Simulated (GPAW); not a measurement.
## The basis that the transmission of a carbon nanotube (3, 3); one C replaced by N needs

Wanted: the zero-bias transmission of a carbon nanotube (3, 3); one C replaced by N on a ladder of levels, with run times.

Calculated with GPAW 26.7.0; GPAW LCAO, PAW setups; Landauer transmission from Green's functions with principal layers (ASE), zero bias.

## Step 1: Starting point

The cell holds 144 atoms: 143 C and 1 N. Cell: a = 12.068 Å, b = 12.068 Å, c = 29.514 Å, α = 90.0°, β = 90.0°, γ = 90.0°. Regions: left lead, 60 atoms (60 C); channel, 24 atoms (23 C and 1 N); right lead, 60 atoms (60 C). Vacuum lies along a and b. The structure is stacked along c, and the current runs across the ab planes.

## Step 2: Single-zeta polarised basis

The second zeta is dropped, the polarisation orbitals stay.

Input file run.py:

```python
import json
import numpy as np
from ase import Atoms
from ase.transport.calculators import TransportCalculator
from gpaw import GPAW, FermiDirac
from gpaw.lcao.tools import get_lcao_hamiltonian
from scipy.linalg import eigh

# The junction with lead layers at both ends, along the third cell vector
device = Atoms(
    ['C', 'C', 'C', 'C', 'C', 'C', 'C', 'C', 'C', 'C', 'C', 'C', 'C', 'C', 'C', 'C', 'C', 'C', 'C', 'C', 'C', 'C', 'C', 'C', 'C', 'C', 'C', 'C', 'C', 'C', 'C', 'C', 'C', 'C', 'C', 'C', 'C', 'C', 'C', 'C', 'C', 'C', 'C', 'C', 'C', 'C', 'C', 'C', 'C', 'C', 'C', 'C', 'C', 'C', 'C', 'C', 'C', 'C', 'C', 'C', 'C', 'C', 'C', 'C', 'C', 'C', 'C', 'C', 'C', 'C', 'N', 'C', 'C', 'C', 'C', 'C', 'C', 'C', 'C', 'C', 'C', 'C', 'C', 'C', 'C', 'C', 'C', 'C', 'C', 'C', 'C', 'C', 'C', 'C', 'C', 'C', 'C', 'C', 'C', 'C', 'C', 'C', 'C', 'C', 'C', 'C', 'C', 'C', 'C', 'C', 'C', 'C', 'C', 'C', 'C', 'C', 'C', 'C', 'C', 'C', 'C', 'C', 'C', 'C', 'C', 'C', 'C', 'C', 'C', 'C', 'C', 'C', 'C', 'C', 'C', 'C', 'C', 'C', 'C', 'C', 'C', 'C', 'C', 'C'],
    positions=[
        [4.12267, 6.72967, 0.61488],
        [5.01700, 7.79550, 0.61488],
        [5.01700, 4.27250, 0.61488],
        [6.38720, 4.03090, 0.61488],
        [7.59213, 7.34143, 0.61488],
        [8.06800, 6.03400, 0.61488],
        [4.00000, 6.03400, 1.84463],
        [4.47587, 4.72657, 1.84463],
        [5.68080, 8.03710, 1.84463],
        [7.05100, 7.79550, 1.84463],
        [7.05100, 4.27250, 1.84463],
        [7.94534, 5.33833, 1.84463],
        [4.12267, 6.72967, 3.07439],
        [5.01700, 7.79550, 3.07439],
        [5.01700, 4.27250, 3.07439],
        [6.38720, 4.03090, 3.07439],
        [7.59213, 7.34143, 3.07439],
        [8.06800, 6.03400, 3.07439],
        [4.00000, 6.03400, 4.30415],
        [4.47587, 4.72657, 4.30415],
        [5.68080, 8.03710, 4.30415],
        [7.05100, 7.79550, 4.30415],
        [7.05100, 4.27250, 4.30415],
        [7.94534, 5.33833, 4.30415],
        [4.12267, 6.72967, 5.53390],
        [5.01700, 7.79550, 5.53390],
        [5.01700, 4.27250, 5.53390],
        [6.38720, 4.03090, 5.53390],
        [7.59213, 7.34143, 5.53390],
        [8.06800, 6.03400, 5.53390],
[... 108 atom lines left out ...]
        [4.00000, 6.03400, 28.89927],
        [4.47587, 4.72657, 28.89927],
        [5.68080, 8.03710, 28.89927],
        [7.05100, 7.79550, 28.89927],
        [7.05100, 4.27250, 28.89927],
        [7.94534, 5.33833, 28.89927]],
    cell=[[12.068, 0.0, 0.0], [0.0, 12.068, 0.0], [0.0, 0.0, 29.51415]],
    pbc=True)

# One principal layer of the lead: the first 36 atoms of the device
lead = Atoms(
    ['C', 'C', 'C', 'C', 'C', 'C', 'C', 'C', 'C', 'C', 'C', 'C', 'C', 'C', 'C', 'C', 'C', 'C', 'C', 'C', 'C', 'C', 'C', 'C', 'C', 'C', 'C', 'C', 'C', 'C', 'C', 'C', 'C', 'C', 'C', 'C'],
    positions=[
        [4.12267, 6.72967, 0.61488],
        [5.01700, 7.79550, 0.61488],
        [5.01700, 4.27250, 0.61488],
        [6.38720, 4.03090, 0.61488],
        [7.59213, 7.34143, 0.61488],
        [8.06800, 6.03400, 0.61488],
        [4.00000, 6.03400, 1.84463],
        [4.47587, 4.72657, 1.84463],
        [5.68080, 8.03710, 1.84463],
        [7.05100, 7.79550, 1.84463],
        [7.05100, 4.27250, 1.84463],
        [7.94534, 5.33833, 1.84463],
        [4.12267, 6.72967, 3.07439],
        [5.01700, 7.79550, 3.07439],
        [5.01700, 4.27250, 3.07439],
        [6.38720, 4.03090, 3.07439],
        [7.59213, 7.34143, 3.07439],
        [8.06800, 6.03400, 3.07439],
        [4.00000, 6.03400, 4.30415],
        [4.47587, 4.72657, 4.30415],
        [5.68080, 8.03710, 4.30415],
        [7.05100, 7.79550, 4.30415],
        [7.05100, 4.27250, 4.30415],
        [7.94534, 5.33833, 4.30415],
        [4.12267, 6.72967, 5.53390],
        [5.01700, 7.79550, 5.53390],
        [5.01700, 4.27250, 5.53390],
        [6.38720, 4.03090, 5.53390],
        [7.59213, 7.34143, 5.53390],
        [8.06800, 6.03400, 5.53390],
        [4.00000, 6.03400, 6.76366],
        [4.47587, 4.72657, 6.76366],
        [5.68080, 8.03710, 6.76366],
        [7.05100, 7.79550, 6.76366],
        [7.05100, 4.27250, 6.76366],
        [7.94534, 5.33833, 6.76366]],
    cell=[[12.068, 0.0, 0.0], [0.0, 12.068, 0.0], [0.0, 0.0, 7.37854]],
    pbc=True)

settings = dict(mode='lcao', basis='szp(dzp)', xc='PBE', h=0.18,
                occupations=FermiDirac(0.1), maxiter=250,
                mixer=dict(beta=0.1, nmaxold=8, weight=100.0),
                convergence=dict(density=0.0001))
energies = np.arange(-2, 2 + 1e-9, 0.05)
eta = 0.0001
n1, n2 = 1, 1
# k and -k transmit alike, so half of the mesh across the current serves
mesh = [(i, j) for i in range(n1) for j in range(n2) if (i, j) <= (-i % n1, -j % n2)]
weights = np.array([1 if (i, j) == (-i % n1, -j % n2) else 2 for i, j in mesh]) / (n1 * n2)


def ground_state(atoms, size, txt):
    atoms.calc = GPAW(kpts={'size': size, 'gamma': True}, symmetry={'tolerance': 1e-3}, txt=txt, **settings)
    atoms.get_potential_energy()
    return atoms.calc.get_fermi_level()


def blocks(atoms, fermi, points, nz, cells):
    """H - E_F S and S between cell 0 and the cells above it, at each point across the current."""
    kz = np.arange(nz) / nz
    calc = atoms.calc.fixed_density(kpts=[(*k, z) for k in points for z in kz], symmetry='off', txt=None)
    H, S = get_lcao_hamiltonian(calc)
    H = (H - fermi * S).reshape(len(H), len(points), nz, *S.shape[1:])
    S = S.reshape(H.shape[1:])
    phases = [np.exp(-2j * np.pi * kz * R) / nz for R in cells]
    return [(np.einsum('skzij,z->ksij', H, p), np.einsum('kzij,z->kij', S, p)) for p in phases]


def pair(a, b):
    return np.block([[a, b], [b.T.conj(), a]])


def count_channels(h, s, cells, nk=240):
    """Half the number of times that the lead's bands cross each energy, unfolded to its shortest repeat."""
    b = len(h) // cells
    bands = []
    for k in (np.arange(nk + 1) + 0.5) / nk:
        hk, sk = h[:b, :b].copy(), s[:b, :b].copy()
        for R in range(1, cells):
            phase, block = np.exp(2j * np.pi * k * R), slice(R * b, (R + 1) * b)
            hk += h[:b, block] * phase + (h[:b, block] * phase).T.conj()
            sk += s[:b, block] * phase + (s[:b, block] * phase).T.conj()
        w, u = eigh(sk)
        x = u[:, w > 1e-5] / w[w > 1e-5]**0.5  # drop near-dependent combinations
        bands.append(np.r_[eigh(x.T.conj() @ hk @ x, eigvals_only=True), [1e9] * (w <= 1e-5).sum()])
    below = np.array(bands)[:, :, None] < energies
    return (below[1:] != below[:-1]).sum((0, 1)) / 2


fermi_lead = ground_state(lead, (1, 1, 15), 'lead.txt')
fermi_device = ground_state(device, (1, 1, 3), 'device.txt')
T, channels, eigen, tail, misfit, shifts = [], [], [], 0.0, 0.0, []
for first in range(0, len(mesh), 5):
    points = [(i / n1, j / n2) for i, j in mesh[first:first + 5]]
    (H0k, S0k), (H1k, S1k), (H2k, _) = blocks(lead, fermi_lead, points, 5, range(3))
    [(Hk, Sk)] = blocks(device, fermi_device, points, 2, [0])
    tail = max(tail, abs(H2k).max())
    for H0, S0, H1, S1, H, S in zip(H0k, S0k, H1k, S1k, Hk, Sk):
        n = len(S0)
        # Shift the lead onto the potential of the device's first layer
        shift = ((H[:, 0, 0] - H0[:, 0, 0]) / S0[0, 0]).real.mean()
        shifts.append(shift)
        misfit = max(misfit, abs(H[:, :n, :n] - H0 - shift * S0).max())
        Tk, Ck, Ek = [], [], []
        for s in range(len(H)):
            t = s % len(H0)  # a lead without moments serves both spins
            h1, s1 = pair(H0[t] + shift * S0, H1[t] + shift * S1), pair(S0, S1)
            leads = dict(h1=h1, s1=s1, energies=energies, eta=eta, eta1=eta, eta2=eta)
            calc = TransportCalculator(h=H[s], s=S, eigenchannels=3, **leads)
            Tk.append(calc.get_transmission())
            Ek.append(np.sort(calc.eigenchannels_ne, axis=0)[::-1])
            Ck.append(count_channels(h1, s1, 6))
        T.append(Tk)
        channels.append(Ck)
        eigen.append(Ek)
T, channels = np.array(T), np.array(channels)
mean, open_channels = np.einsum('kse,k->se', T, weights), np.einsum('kse,k->se', channels, weights)

print(f'basis functions: device {len(S)}, principal layer {n}')
print(f'Fermi level: lead {fermi_lead:.4f} eV, device {fermi_device:.4f} eV; lead shifted by {np.mean(shifts):.4f} eV')
print(f'largest coupling past the next layer {tail:.2e} eV, largest misfit of the first layer {misfit:.3f} eV')
print('  E-E_F (eV)   ' + 'T (one spin)  channels')
for e, t, c in zip(energies, mean.T, open_channels.T):
    print(f'{e:10.3f}  ', *[f'{x:11.4e}' for x in t], *[f'{x:9.4f}' for x in c])

kT = 8.617333e-5 * 77
fine = np.linspace(energies[0], energies[-1], 4001)
both = np.exp(np.interp(fine, energies, np.log(np.maximum(mean.sum(0) * 2 / len(mean), 1e-30))))
fermi = lambda mu: 1 / (1 + np.exp(np.clip((fine - mu) / kT, -200, 200)))
slope = fermi(0) * (1 - fermi(0)) / kT
G = np.trapezoid(both * slope, fine) / 2
seebeck = -np.trapezoid(both * slope * fine, fine) / (2 * G * 77) * 1e6
print(f'conductance at 77 K: {G:.5g} G0 a cell; thermopower {seebeck:.4g} uV/K')
bias = [0.1, 0.2, 0.5, 1.0, 1.5, 2.0]
current = [38.74 * np.trapezoid(both * (fermi(V / 2) - fermi(-V / 2)), fine) for V in bias]
for V, I in zip(bias, current):
    print(f'current from the zero-bias T(E) at {V} V: {I:.5g} uA')
zero = abs(energies).argmin()
json.dump(dict(energies=energies.tolist(), T=mean.tolist(), channels=open_channels.tolist(), G=G, seebeck=seebeck,
               bias=bias, current=current, tail=tail, misfit=misfit, shift=np.mean(shifts), n_device=len(S), n_lead=n,
               fermi=[fermi_lead, fermi_device], energy=device.get_potential_energy(),
               moments=device.get_magnetic_moments().tolist(), mesh=mesh, weights=weights.tolist(),
               T_k=T[:, :, zero].tolist(), eigen=np.array(eigen[0]).tolist()), open('result.json', 'w'))
```

The run is started by

```bash
> OMP_NUM_THREADS=1 OPENBLAS_NUM_THREADS=1 python run.py
```

The program printed:

```text
basis functions: device 1296, principal layer 324
Fermi level: lead -2.5857 eV, device -2.5355 eV; lead shifted by -0.0035 eV
largest coupling past the next layer 3.13e-15 eV, largest misfit of the first layer 0.026 eV
  E-E_F (eV)   T (one spin)  [channel counts left out]
    -2.000    9.9692e-01
    -1.950    9.9640e-01
    -1.900    9.9584e-01
    -1.850    9.9524e-01
    -1.800    9.9459e-01
    -1.750    9.9386e-01
    -1.700    9.9301e-01
    -1.650    9.9199e-01
    -1.600    9.9066e-01
    -1.550    9.8873e-01
    -1.500    9.8527e-01
    -1.450    9.7525e-01
    -1.400    6.2681e-01
    -1.350    9.9858e-01
    -1.300    9.9558e-01
    -1.250    9.9261e-01
[...]
1.650    4.4904e+00
     1.700    4.4931e+00
     1.750    4.4946e+00
     1.800    4.4949e+00
     1.850    4.4943e+00
     1.900    4.4927e+00
     1.950    4.4904e+00
     2.000    4.4873e+00
conductance at 77 K: 1.652 G0 a cell; thermopower 1.093 uV/K
current from the zero-bias T(E) at 0.1 V: 12.861 uA
current from the zero-bias T(E) at 0.2 V: 25.746 uA
current from the zero-bias T(E) at 0.5 V: 62.917 uA
current from the zero-bias T(E) at 1.0 V: 120.66 uA
current from the zero-bias T(E) at 1.5 V: 189 uA
current from the zero-bias T(E) at 2.0 V: 290.81 uA
```

Elapsed: 22 min, on 1 thread of Arm Neoverse V1, shared host; peak memory 3 GiB.

This step gave:

```
conductance                                    : 1.652 G₀
largest coupling past the next principal layer : 3.13e-15 eV
largest misfit of the first principal layer    : 0.02601 eV
shift that aligns the lead                     : -0.003489 eV
basis functions of the junction                : 1296
basis functions of a principal layer           : 324
transmission at the Fermi level (one spin)     : 1.648
```

One spin. Transmission, zone mean against energy, zero at the Fermi level:

```csv
energy (eV),"transmission, zone mean"
-2.00,0.997
-1.85,0.995
-1.70,0.993
-1.60,0.991
-1.45,0.975
-1.30,0.996
-1.15,1.65
-1.05,1.78
-0.90,1.84
-0.75,1.86
-0.65,1.86
-0.60,1.86
-0.50,1.86
-0.35,1.84
-0.20,1.80
-0.05,1.72
0.00,1.65
0.05,1.62
0.20,1.37
0.35,1.00
0.50,1.48
0.60,1.81
0.65,1.83
0.75,1.71
0.90,3.97
1.05,4.29
1.15,4.39
1.30,4.41
1.45,4.46
1.60,4.49
1.70,4.49
1.85,4.49
2.00,4.49
```

Not self-consistent under bias; the bias window is split evenly. Table of current through one cell, from the zero-bias transmission by bias:

```
bias (V)  current through one cell, from the zero-bias transmission (μA)
   0.100                                                            12.9
   0.200                                                            25.7
   0.500                                                            62.9
   1.000                                                             121
   1.500                                                             189
   2.000                                                             291
```

Table of transmission of the three most open eigenchannels by energy, zero at the Fermi level:

| energy (eV) | channel 1 | channel 2 | channel 3 |
| --- | --- | --- | --- |
| -2.000 | 0.997 | 7.8e-12 | 6.6e-12 |
| -1.800 | 0.995 | 0 | 0 |
| -1.600 | 0.991 | 0 | 0 |
| -1.400 | 0.627 | 2.8e-10 | 0 |
| -1.200 | 0.992 | 0.451 | 0 |
| -1.000 | 0.993 | 0.817 | 0 |
| -0.800 | 0.994 | 0.861 | 0 |
| -0.600 | 0.994 | 0.867 | 0 |
| -0.400 | 0.995 | 0.851 | 0 |
| -0.200 | 0.995 | 0.802 | 0 |
| 0.000 | 0.997 | 0.650 | 0 |
| 0.200 | 0.994 | 0.374 | 1.1e-12 |
| 0.400 | 0.991 | 0.0375 | 2.0e-10 |
| 0.600 | 0.961 | 0.844 | 3.6e-10 |
| 0.800 | 0.998 | 0.573 | 0.388 |
| 1.000 | 0.998 | 0.956 | 0.951 |
| 1.200 | 0.998 | 0.984 | 0.977 |
| 1.400 | 0.998 | 0.993 | 0.984 |
| 1.600 | 0.997 | 0.996 | 0.988 |
| 1.800 | 0.998 | 0.995 | 0.990 |
| 2.000 | 0.998 | 0.993 | 0.991 |

Couplings past the next layer reach 3.1e-15 eV, small enough to drop; the matrix elements of the cell's first layer differ from the bulk lead's by up to 0.026 eV. That layer keeps its own values in the calculation, and only beyond it is the lead taken as perfect.

## Step 3: GPAW, sz, basis sz(dzp)

The minimal basis is the cheapest rung: no second zeta and no polarisation.

run.py: that of step 2 with these lines changed.

```diff
@@ -95,3 +95,3 @@
 
-settings = dict(mode='lcao', basis='szp(dzp)', xc='PBE', h=0.18,
+settings = dict(mode='lcao', basis='sz(dzp)', xc='PBE', h=0.18,
                 occupations=FermiDirac(0.1), maxiter=250,
```

The program printed:

```text
basis functions: device 576, principal layer 144
Fermi level: lead -3.6605 eV, device -3.5978 eV; lead shifted by -0.0033 eV
largest coupling past the next layer 3.93e-15 eV, largest misfit of the first layer 0.025 eV
  E-E_F (eV)   T (one spin)  [channel counts left out]
    -2.000    9.9749e-01
    -1.950    9.9705e-01
    -1.900    9.9656e-01
    -1.850    9.9601e-01
    -1.800    9.9538e-01
    -1.750    9.9462e-01
    -1.700    9.9365e-01
    -1.650    9.9224e-01
    -1.600    9.8964e-01
    -1.550    9.8105e-01
    -1.500    5.7042e-01
    -1.450    9.9830e-01
    -1.400    9.9601e-01
    -1.350    9.9414e-01
    -1.300    1.4019e+00
    -1.250    1.6672e+00
[...]
1.650    4.3406e+00
     1.700    4.3662e+00
     1.750    4.3869e+00
     1.800    4.4015e+00
     1.850    4.4165e+00
     1.900    4.4269e+00
     1.950    4.4340e+00
     2.000    4.4484e+00
conductance at 77 K: 1.7285 G0 a cell; thermopower 0.6402 uV/K
current from the zero-bias T(E) at 0.1 V: 13.455 uA
current from the zero-bias T(E) at 0.2 V: 26.971 uA
current from the zero-bias T(E) at 0.5 V: 66.899 uA
current from the zero-bias T(E) at 1.0 V: 128.68 uA
current from the zero-bias T(E) at 1.5 V: 185.11 uA
current from the zero-bias T(E) at 2.0 V: 242.2 uA
```

The job ended after 4.2 min (1 thread; peak memory 2.4 GiB).

Numbers from this step:

* conductance: 1.728 G₀
* largest coupling past the next principal layer: 3.93e-15 eV
* largest misfit of the first principal layer: 0.02488 eV
* shift that aligns the lead: -0.003339 eV
* basis functions of the junction: 576
* basis functions of a principal layer: 144
* transmission at the Fermi level (one spin): 1.724

One spin. Table of transmission, zone mean by energy, zero at the Fermi level:

| energy (eV) | transmission, zone mean |
| --- | --- |
| -2.000 | 0.997 |
| -1.800 | 0.995 |
| -1.600 | 0.990 |
| -1.400 | 0.996 |
| -1.200 | 1.76 |
| -1.000 | 1.86 |
| -0.800 | 1.88 |
| -0.700 | 1.88 |
| -0.600 | 1.88 |
| -0.400 | 1.87 |
| -0.200 | 1.83 |
| 0.000 | 1.72 |
| 0.200 | 1.59 |
| 0.400 | 1.29 |
| 0.600 | 0.979 |
| 0.800 | 1.24 |
| 1.000 | 0.891 |
| 1.200 | 2.58 |
| 1.400 | 4.06 |
| 1.600 | 4.31 |
| 1.800 | 4.40 |
| 2.000 | 4.45 |

Not self-consistent under bias; the bias window is split evenly. Current through one cell, from the zero-bias transmission against bias:

```
bias (V)  current through one cell, from the zero-bias transmission (μA)
   0.100                                                            13.5
   0.200                                                            27.0
   0.500                                                            66.9
   1.000                                                             129
   1.500                                                             185
   2.000                                                             242
```

The transmission of the three most open eigenchannels by energy, zero at the Fermi level:

```
energy (eV)  channel 1  channel 2  channel 3
      -2.00      0.997    4.2e-12    3.5e-12
      -1.90      0.997          0          0
      -1.80      0.995          0          0
      -1.70      0.994          0          0
      -1.55      0.981          0          0
      -1.45      0.998    3.7e-11          0
      -1.35      0.994     1.3e-8          0
      -1.25      0.993      0.674          0
      -1.15      0.994      0.807          0
      -1.05      0.994      0.853          0
      -0.90      0.994      0.880          0
      -0.80      0.994      0.887          0
      -0.70      0.994      0.889          0
      -0.60      0.995      0.887          0
      -0.50      0.995      0.882          0
      -0.40      0.995      0.873          0
      -0.25      0.995      0.847          0
      -0.15      0.995      0.821          0
      -0.05      0.995      0.784          0
       0.00      0.997      0.727          0
       0.05      0.995      0.724          0
       0.15      0.994      0.648          0
       0.25      0.993      0.539          0
       0.40      0.990      0.299          0
       0.50      0.986      0.112          0
       0.60      0.978    0.00144    1.6e-10
       0.70      0.955     0.0911    6.7e-12
       0.80      0.867      0.372    4.5e-12
       0.90      0.704      0.335    3.8e-11
       1.05      0.522     0.0944     2.9e-7
       1.15      0.956    0.00469     8.2e-4
       1.25      0.998      0.838      0.822
       1.35      0.997      0.940      0.931
       1.45      0.997      0.966      0.962
       1.55      0.997      0.977      0.976
       1.70      0.997      0.987      0.983
       1.80      0.996      0.991      0.985
       1.90      0.996      0.993      0.987
       2.00      0.995      0.993      0.988
```

At the Fermi level the transmission is 1.72. The current reaches 242 μA at 2 V, close to what the ratio of current to bias at 0.1 V would give.

(Part 1 of 2 ends here.)

[Logs are printed without paths, hosts, clocks, repeated set-up lines and the standing remarks that a program may print on its own settings, such as how far it seeks lower states.]

[Hosts, paths, dates, database ids (printed as entryN), source tags and the programs' standing remarks are cut or masked in the printed files.]
